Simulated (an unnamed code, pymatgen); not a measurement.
**Indexing a powder pattern**

The list is the powder pattern of one crystalline phase, taken with neutrons of λ = 1.909 Å. It contains Tl, Ru and S.

The pattern is calculated, not measured: kinematic powder neutron diffraction, constant wavelength, bound coherent scattering lengths of natural elements, Lorentz factor 1/(sin² θ cos θ), nuclear scattering alone (pymatgen; no thermal factor). Listed are lines of intensity 0.1 or more between 5° and 60°.

2θ in degrees (relative intensity): 14.986 (76), 21.255 (20), 22.392 (87), 27.053 (21), 30.237 (42), 31.066 (50), 33.908 (3.5), 37.950 (100), 41.015 (33), 43.289 (62), 45.701 (6.3), 46.061 (1.0), 48.365 (0.7), 48.710 (27), 49.270 (80), 50.922 (18), 51.794 (2.9), 54.234 (27), 55.782 (94), 56.094 (19), 58.107 (19)

Find the lattice, the cell and the symmetry.

The lines index on tetragonal axes, where 1/d² = (h² + k²)/a² + l²/c². Least squares over the listed lines gives 1/a² = 0.018666 and 1/c² = 0.041380 Å⁻².

| 2θ (°) | 1/d² obs | hkl | 1/d² calc |
| --- | --- | --- | --- |
| 14.986 | 0.01867 | 100 | 0.01867 |
| 21.255 | 0.03733 | 110 | 0.03733 |
| 22.392 | 0.04138 | 001 | 0.04138 |
| 27.053 | 0.06005 | 101 | 0.06005 |
| 30.237 | 0.07467 | 200 | 0.07467 |
| 31.066 | 0.07871 | 111 | 0.07871 |
| 33.908 | 0.09333 | 210 | 0.09333 |
| 37.950 | 0.11605 | 201 | 0.11605 |
| 41.015 | 0.13471 | 211 | 0.13471 |
| 43.289 | 0.14933 | 220 | 0.14933 |
| 45.701 | 0.16552 | 002 | 0.16552 |
| 46.061 | 0.16799 | 300 | 0.16800 |
| 48.365 | 0.18419 | 102 | 0.18419 |
| 48.710 | 0.18666 | 310 | 0.18666 |
| 49.270 | 0.19071 | 221 | 0.19071 |
| 50.922 | 0.20285 | 112 | 0.20285 |
| 51.794 | 0.20937 | 301 | 0.20938 |
| 54.234 | 0.22804 | 311 | 0.22804 |
| 55.782 | 0.24019 | 202 | 0.24019 |
| 56.094 | 0.24266 | 320 | 0.24266 |
| 58.107 | 0.25885 | 212 | 0.25885 |

Cell: a = 7.3193 Å, c = 4.9159 Å; volume 263.4 Å³.

In the true structure no condition holds for general hkl: the lattice is primitive. The space group sets no further condition on zones or rows. Absences alone leave P4, P-4, P4/m, P422, P4mm, P-42m, P-4m2 and P4/mmm; intensities must choose among them.

The lines alone don't give the cell's content. In the model, 1 formula unit of Tl2RuS4 fills the cell, 37.6 Å³ a site, density 4.02 g/cm³.

The pattern was computed from this structure, Tl2RuS4, P-42m (no. 111):

| site | atom | x | y | z |
| --- | --- | --- | --- | --- |
| 2e | Tl | 1/2 | 0 | 0 |
| 1a | Ru | 0 | 0 | 0 |
| 4n | S | 0.8195 | 0.1805 | 0.2235 |

The structure is made up (other elements in a known structure type) and was relaxed with DFT (r2SCAN) in that symmetry; it need not be stable.

Measured cost of the runs behind these results (Tl2RuS4), all on 4 threads of Intel Xeon Platinum 8581C at 2.10GHz (Emerald Rapids), shared host:

| program | run | level | atoms | k-mesh | cutoff | wall time |
| --- | --- | --- | --- | --- | --- | --- |
| pymatgen | neutron powder pattern | – | – | – | – | 1.2 s |
| unnamed code | cell relaxation | r2SCAN | 7 | 5×5×5 | 500 eV | 62 s |

[A formula made up here can match a known compound.]
